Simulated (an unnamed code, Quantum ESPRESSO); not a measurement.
# Work function of Ag(110), 7 layers, part 2 of 6

Wanted: work functions and the surface dipole of Ag(110), 7 layers at several levels, with their cost.

Quantum ESPRESSO 7.5; plane-wave DFT, PBE, GBRV ultrasoft pseudopotentials; cross-check by the unnamed code with PAW datasets.

So far. Step 2 (Relaxing the ions): The relaxation lowers the energy by 4 meV an atom. On the free atoms the largest force ends at 0.006 eV/Å.

## Step 3: Ground state

One self-consistent run gives the Fermi level and the density from which pp.x builds the potential.

Input file scf.in:

```
&control
  prefix = 'scf'
  outdir = './out'
  pseudo_dir = './pseudo'
  calculation = 'scf'
  tprnfor = .true.
/
&system
  ibrav = 0
  nat = 7
  ntyp = 1
  ecutwfc = 40
  ecutrho = 200
  occupations = 'smearing'
  smearing = 'mv'
  degauss = 0.02
/
&electrons
  conv_thr = 1e-07
  mixing_beta = 0.4
  electron_maxstep = 120
  mixing_mode = 'local-TF'
/
ATOMIC_SPECIES
  Ag  107.8682  ag_pbe_v1.4.uspp.F.UPF
CELL_PARAMETERS angstrom
  4.09000000000000 0.00000000000000 0.00000000000000
  0.00000000000000 2.89206673505298 0.00000000000000
  0.00000000000000 0.00000000000000 24.67620020515894
ATOMIC_POSITIONS crystal
  Ag  0.000000000000 0.000000000000 0.322941719500
  Ag  0.500000000000 0.500000000000 0.378825961200
  Ag  0.000000000000 0.000000000000 0.441399674400
  Ag  0.500000000000 0.500000000000 0.500000000000
  Ag  0.000000000000 0.000000000000 0.558600325600
  Ag  0.500000000000 0.500000000000 0.621174038800
  Ag  0.000000000000 0.000000000000 0.677058280500
K_POINTS automatic
  8 8 1 0 0 0
```

The run is started by

```console
> OMP_NUM_THREADS=1 mpirun -n 4 pw.x -nk 4 -in scf.in > scf.out
```

What it wrote:

```text
[banner, memory and clock lines left out]
Program PWSCF v.7.5 starts
[citation notice left out]

[...]
Message from routine setup:
[...]
bravais-lattice index     =            0
     lattice parameter (alat)  =       7.7290  a.u.
     unit-cell volume          =    1969.7291 (a.u.)^3
     number of atoms/cell      =            7
     number of atomic types    =            1
     number of electrons       =       133.00
     number of Kohn-Sham states=           80
     kinetic-energy cutoff     =      40.0000  Ry
     charge density cutoff     =     200.0000  Ry
     scf convergence threshold =      1.0E-07
     mixing beta               =       0.4000
     number of iterations used =            8  local-TF  mixing
     Exchange-correlation=  SLA  PW   PBX  PBC
                           (   1   4   3   4   0   0   0)

[...]
PseudoPot. # 1 for Ag read from file:
     ./pseudo/ag_pbe_v1.4.uspp.F.UPF
     Pseudo is Ultrasoft + core correction, Zval = 19.0
     Generated by new atomic code, or converted to UPF format
     Using radial grid of  887 points,  6 beta functions with:
                l(1) =   0
                l(2) =   0
                l(3) =   1
                l(4) =   1
                l(5) =   2
                l(6) =   2
     Q(r) pseudized with  6 coefficients,  rinner =    1.300   1.300   1.300
                                                       1.300   1.300

     atomic species   valence    mass     pseudopotential
     Ag               19.00   107.86820     Ag( 1.00)

      8 Sym. Ops., with inversion, found

[...]
number of k points=    25  Marzari-Vanderbilt smearing, width (Ry)=  0.0200
[...]
Dense  grid:    94179 G-vectors     FFT dimensions: (  36,  25, 216)

     Smooth grid:    67079 G-vectors     FFT dimensions: (  32,  24, 192)

     Initial potential from superposition of free atoms

     starting charge     129.4997, renormalised to     133.0000

     negative rho (up, down):  4.519E-03 0.000E+00
     Starting wfcs are   91 randomized atomic wfcs

     Self-consistent Calculation

     iteration #  1     ecut=    40.00 Ry     beta= 0.40
     Davidson diagonalization with overlap
     ethr =  1.00E-02,  avg # of iterations =  6.5

     negative rho (up, down):  4.747E-02 0.000E+00

     total energy              =   -2069.23318565 Ry
     estimated scf accuracy    <      11.46460428 Ry

     iteration #  2     ecut=    40.00 Ry     beta= 0.40
[...]
negative rho (up, down):  6.799E-02 0.000E+00

[...]
total energy              =   -2068.93853235 Ry
     estimated scf accuracy    <       2.23202478 Ry

     iteration #  3     ecut=    40.00 Ry     beta= 0.40
[...]
negative rho (up, down):  6.550E-02 0.000E+00

[...]
total energy              =   -2069.25716810 Ry
     estimated scf accuracy    <       0.04385139 Ry

     iteration #  4     ecut=    40.00 Ry     beta= 0.40
[...]
negative rho (up, down):  5.588E-02 0.000E+00

[...]
total energy              =   -2069.25497064 Ry
     estimated scf accuracy    <       0.01858602 Ry

     iteration #  5     ecut=    40.00 Ry     beta= 0.40
[...]
negative rho (up, down):  5.039E-02 0.000E+00

[...]
total energy              =   -2069.25504063 Ry
     estimated scf accuracy    <       0.00673816 Ry

     iteration #  6     ecut=    40.00 Ry     beta= 0.40
[...]
negative rho (up, down):  3.181E-02 0.000E+00

[...]
total energy              =   -2069.25215612 Ry
     estimated scf accuracy    <       0.00576130 Ry

[...]
iteration # 11     ecut=    40.00 Ry     beta= 0.40
[...]
negative rho (up, down):  3.481E-03 0.000E+00

[...]
total energy              =   -2069.25044737 Ry
     estimated scf accuracy    <       0.00002767 Ry

     iteration # 12     ecut=    40.00 Ry     beta= 0.40
[...]
negative rho (up, down):  3.594E-03 0.000E+00

[...]
total energy              =   -2069.25044825 Ry
     estimated scf accuracy    <       0.00000553 Ry

     iteration # 13     ecut=    40.00 Ry     beta= 0.40
[...]
negative rho (up, down):  3.676E-03 0.000E+00

[...]
total energy              =   -2069.25044833 Ry
     estimated scf accuracy    <       0.00000083 Ry

     iteration # 14     ecut=    40.00 Ry     beta= 0.40
[...]
negative rho (up, down):  3.661E-03 0.000E+00

[...]
End of self-consistent calculation

          k = 0.0000 0.0000 0.0000 (  8489 PWs)   bands (ev):

   -87.2845 -87.2622 -87.2615 -87.2539 -87.2533 -86.9691 -86.9691 -50.8099
   -50.7710 -50.7696 -50.7589 -50.7476 -50.7295 -50.7243 -50.7148 -50.7086
   -50.7055 -50.6954 -50.6897 -50.6849 -50.6814 -50.6745 -50.4393 -50.4393
   -50.4353 -50.4352 -50.4292 -50.4291  -2.6422  -1.7624  -1.5073  -1.3077
    -1.2094  -0.9225  -0.8257  -0.7516  -0.4912  -0.3663  -0.2964  -0.1494
    -0.1000   0.0303   0.0708   0.0710   0.1201   0.3260   0.3838   0.4115
     0.4392   0.6093   0.6594   0.7047   0.8666   0.9143   1.0071   1.0697
     1.0745   1.1344   1.1964   1.4133   1.5447   1.6196   1.6775   1.7930
     1.8641   1.9037   3.2609   4.9994   6.9699   6.9941   7.9160   8.5368
     8.7584   8.8105  10.5096  10.5276  10.7742  11.5138  11.9704  12.7233

          k = 0.0000 0.1768 0.0000 (  8475 PWs)   bands (ev):

   -87.2833 -87.2610 -87.2606 -87.2535 -87.2528 -86.9683 -86.9683 -50.8043
   -50.7722 -50.7657 -50.7619 -50.7458 -50.7338 -50.7289 -50.7172 -50.7155
   -50.7093 -50.7035 -50.6951 -50.6881 -50.6869 -50.6867 -50.4413 -50.4413
   -50.4381 -50.4380 -50.4352 -50.4351  -2.3292  -1.5018  -1.3151  -1.1833
    -1.0088  -0.7807  -0.6763  -0.6549  -0.5746  -0.5067  -0.2410  -0.2293
    -0.2085  -0.0863  -0.0694   0.0898   0.1446   0.1500   0.2568   0.4002
     0.5082   0.6239   0.7829   0.8500   0.9400   0.9437   0.9650   1.0688
     1.1053   1.2404   1.2435   1.3392   1.4920   1.5015   1.6113   1.7704
     1.8991   1.9305   3.5000   5.3215   7.2838   7.6953   8.2001   9.0502
     9.0610   9.1124  10.8240  10.9080  11.0589  11.5759  12.0603  12.8604

[...]
the Fermi energy is     4.6676 ev

!    total energy              =   -2069.25044846 Ry
     estimated scf accuracy    <       0.00000002 Ry
     smearing contrib. (-TS)   =       0.00059727 Ry
     internal energy E=F+TS    =   -2069.25104573 Ry

     The total energy is F=E-TS. E is the sum of the following terms:
     one-electron contribution =  -14950.86780909 Ry
     hartree contribution      =    7482.29840221 Ry
     xc contribution           =    -202.75512472 Ry
     ewald contribution        =    5602.07348587 Ry

     convergence has been achieved in  14 iterations

     negative rho (up, down):  3.661E-03 0.000E+00

     Forces acting on atoms (cartesian axes, Ry/au):

     atom    1 type  1   force =     0.00000000    0.00000000   -0.00006543
     atom    2 type  1   force =     0.00000000    0.00000000    0.00022409
     atom    3 type  1   force =     0.00000000    0.00000000   -0.00558405
     atom    4 type  1   force =     0.00000000    0.00000000    0.00000000
     atom    5 type  1   force =     0.00000000    0.00000000    0.00558405
     atom    6 type  1   force =     0.00000000    0.00000000   -0.00022409
     atom    7 type  1   force =     0.00000000    0.00000000    0.00006543

     Total force =     0.007904     Total SCF correction =     0.001319
     SCF correction compared to forces is large: reduce conv_thr to get better values

[...]
```

The run needed 14 iterations to bring the estimated error under 1e-07 Ry; the largest force on any atom, held or free, is 0.14 eV/Å.

## Step 4: Potential by pp.x

The vacuum level is read from the electrostatic potential (plot_num = 11), averaged over planes.

Input file pot.in:

```
&inputpp
  prefix = 'scf'
  outdir = './out'
  filplot = 'pot.dat'
  plot_num = 11
/
```

The run is started by

```console
> OMP_NUM_THREADS=1 mpirun -n 4 pp.x -in pot.in > pot.out
```

What it wrote:

```text
[banner, memory and clock lines left out]
Program POST-PROC v.7.5 starts

          URL

     ./out/scf.save/

     IMPORTANT: XC functional enforced from input :
     Exchange-correlation= PBE
                           (   1   4   3   4   0   0   0)
     Any further DFT definition will be discarded
     Please, verify this is what you really want

     negative rho (up, down):  3.661E-03 0.000E+00

     Calling punch_plot, plot_num =  11
     Writing data to file  pot.dat
     Message from routine chdens:
     namelist plot not found or invalid, exiting
```

This step gave:

```
work function of the upper face                                       : 4.154 eV
slope of the potential above                                          : 2.37e-4 eV/Å
upper vacuum line continued to the top atoms, over the Fermi level    : 4.153 eV
work function of the lower face                                       : 4.154 eV
slope of the potential below                                          : -1.70e-4 eV/Å
lower vacuum line continued to the bottom atoms, over the Fermi level : 4.154 eV
```

The potential energy, planar mean oscillates, so the rows of the table below give means over windows of 1.49 Å about each position, cut where the curve ends. Its maxima inside the range that stand out by 2 % of the span (Å: eV): 8.7: -5.65, 10.2: -3.73, 11.7: -4.87, 13.0: -4.87, 14.5: -3.73, 16.0: -5.65. Its minima: 8.0: -12.7, 9.4: -13.1, 10.9: -12.9, 12.3: -13.1, 13.8: -12.9, 15.3: -13.1, 16.7: -12.7.

Electrostatic potential energy of an electron; zero at the Fermi level. The potential energy, planar mean by z; means over each step:

| z (Å) | potential energy, planar mean (eV) |
| --- | --- |
| 0.74 | 4.15 |
| 2.23 | 4.15 |
| 3.72 | 4.15 |
| 5.21 | 4.11 |
| 6.70 | 2.17 |
| 8.19 | -8.68 |
| 9.68 | -8.29 |
| 11.17 | -8.72 |
| 12.66 | -8.84 |
| 14.15 | -8.19 |
| 15.64 | -9.19 |
| 17.13 | -5.47 |
| 18.62 | 3.81 |
| 20.11 | 4.15 |
| 21.60 | 4.15 |
| 23.09 | 4.15 |

Electrostatic potential energy in the ca plane at fractional y = 0.000, with atoms of Ag within 0.2 Å of it. With pseudopotentials it is smooth inside the atoms' cores, unlike the true potential.

Ten even steps from '0' (-100 eV) to '9' (4 eV), each cell a mean:
```
99997201699973016999730168998301689999999999
99998756899987568999875689999756899999999999
99999989999999899999998999999989999999999999
99999999999999999999999999999999999999999999
99999999999999999999999999999999999999999999
99999999999999999999999999999999999999999999
99999999999999999999999999999999999999999999
99999999999999999999999999999999999999999999
99999877999998778999987789999877899999999999
99998423799985237999842379998523799999999999
99996100599971005899710058997200589999999999
```
Columns run along c (16.0 Å, from fractional 0.23 to 0.88 of the cell; values clipped at the 3rd and 97th percentile), rows up along a (4.1 Å). Atoms in or near the plane, at fractional coordinates: Ag at (0.32, 0.00), Ag at (0.44, 0.00), Ag at (0.56, 0.00), Ag at (0.68, 0.00).

The vacuum is flat to 0.2 meV/Å, so its level is well defined. Inside the slab the curve depends on the local part of the pseudopotentials; only the vacuum level has a meaning of its own.

## Step 5: Macroscopic average

A running mean over one period damps the atomic wiggles and leaves the mean of this pseudopotential's potential.

Input file avg.in:

```
1
pot.dat
1.0
683
3
2.7326070317
```

The run is started by

```console
> OMP_NUM_THREADS=1 average.x < avg.in > avg.out
```

What it wrote:

```text
[banner, memory and clock lines left out]
Program AVERAGE v.7.5 starts

          URL

     Reading header from file  pot.dat
     Reading data from file  pot.dat
     Output written to file avg.dat

[...]
```

Numbers from this step:

```
average.x's running mean inside the slab, on the run's own zero                  : -3.937 eV
mean potential by an exact Fourier window inside the slab, on the run's own zero : -3.938 eV
```

The potential energy (planar mean) oscillates, so the rows of the table below give means over windows of 1.48 Å about each position, cut where the curve ends. Its maxima inside the range that stand out by 2 % of the span (Å: eV): 8.6: -5.64, 10.1: -3.65, 11.6: -4.83, 13.1: -4.83, 14.6: -3.65, 16.0: -5.64. Its minima: 8.0: -12.7, 9.3: -13.1, 10.9: -13.0, 12.4: -13.1, 13.8: -13.0, 15.3: -13.1, 16.7: -12.8.

Electrostatic potential energy of an electron; zero at the Fermi level; window 1.4460 Å. Table of potential energy by z; means over each step:

| z (Å) | planar mean (eV) | running mean (eV) |
| --- | --- | --- |
| 0.74 | 4.15 | 4.15 |
| 2.22 | 4.15 | 4.15 |
| 3.70 | 4.15 | 4.15 |
| 5.18 | 4.11 | 4.09 |
| 6.66 | 2.43 | 1.50 |
| 8.14 | -8.54 | -8.07 |
| 9.62 | -8.38 | -8.47 |
| 11.10 | -8.68 | -8.62 |
| 12.58 | -8.81 | -8.85 |
| 14.06 | -8.28 | -8.31 |
| 15.54 | -9.04 | -8.95 |
| 17.02 | -6.39 | -5.52 |
| 18.50 | 3.68 | 3.33 |
| 19.98 | 4.14 | 4.13 |
| 21.46 | 4.15 | 4.15 |
| 22.94 | 4.15 | 4.15 |
| 24.42 | 4.15 | 4.15 |

Where the running mean is not flat inside, average.x's window, rounded to the grid, doesn't match the spacings there.

## Step 6: Valence density

plot_num = 0 writes the valence density.

Input file rho.in:

```
&inputpp
  prefix = 'scf'
  outdir = './out'
  filplot = 'rho.dat'
  plot_num = 0
/
```

The run is started by

```console
> OMP_NUM_THREADS=1 mpirun -n 4 pp.x -in rho.in > rho.out
```

What it wrote:

```text
[banner, memory and clock lines left out]
Program POST-PROC v.7.5 starts

          URL

     ./out/scf.save/

     IMPORTANT: XC functional enforced from input :
     Exchange-correlation= PBE
                           (   1   4   3   4   0   0   0)
     Any further DFT definition will be discarded
     Please, verify this is what you really want

     negative rho (up, down):  3.661E-03 0.000E+00

     Calling punch_plot, plot_num =   0
     Writing data to file  rho.dat
     Message from routine chdens:
     namelist plot not found or invalid, exiting
```

This step gave:

```
electrons by integration : 133.0 e
```

The valence density, planar mean oscillates, so the rows of the table below give means over windows of 1.49 Å about each position, cut where the curve ends. Its maxima inside the range that stand out by 2 % of the span (Å: e/Å³): 8.0: 1.53, 9.4: 1.55, 10.9: 1.55, 12.3: 1.56, 13.8: 1.55, 15.3: 1.55, 16.7: 1.53. Its minima: 8.7: 0.632, 10.2: 0.458, 11.7: 0.553, 13.0: 0.553, 14.5: 0.458, 16.0: 0.632.

Mean over planes. The valence density, planar mean by z; means over each step:

z (Å), valence density, planar mean (e/Å³) and a bar:
```
     3.72       0.00 
     5.21       0.00 
     6.70       0.11 ###
     8.19       1.11 #############################
     9.68       1.05 ###########################
    11.17       1.10 #############################
    12.66       1.11 #############################
    14.15       1.05 ###########################
    15.64       1.15 ##############################
    17.13       0.84 ######################
    18.62       0.01 
    20.11       0.00 
    21.60       0.00
```

Valence density in the ca plane at fractional y = 0.000, with atoms of Ag within 0.2 Å of it. It is the smooth field of the valence electrons, not physical close to the nuclei.

Ten steps, logarithmic in the rise over the least value, from '0' (0 e/Å³) to '9' (12 e/Å³), each cell a mean:
```
00026999732259997322599973225999731000000000
00014677421236775212367742123677420000000000
00001333211123332111233321112333210000000000
00000111111111111111111111111111100000000000
00000011111111111111111111111110000000000000
00000001112111111121111111211110000000000000
00000011111111111111111111111111000000000000
00001222211112222111122221112222100000000000
00013565321135653212356532123565310000000000
00025898632258996322589963124899631000000000
00126999732269998423699974236999841000000000
```
Columns run along c (16.0 Å, from fractional 0.23 to 0.88 of the cell), rows up along a (4.1 Å). Atoms in or near the plane, at fractional coordinates: Ag at (0.32, 0.00), Ag at (0.44, 0.00), Ag at (0.56, 0.00), Ag at (0.68, 0.00).

The density integrates to 133.000 electrons, as the 133 of the input ask.

(Continued in part 3 of 6.)

[Logs are printed without paths, hosts, clocks, repeated set-up lines and the standing remarks that a program may print on its own settings, such as how far it seeks lower states.]

[Hosts, paths, dates, database ids (printed as entryN), source tags and the programs' standing remarks are cut or masked in the printed files.]

[Maps of the electrostatic potential energy from the unnamed code leave out the sawtooth potential of an applied field or a dipole correction, so their vacuum need not be flat; planar profiles and work functions include it.]
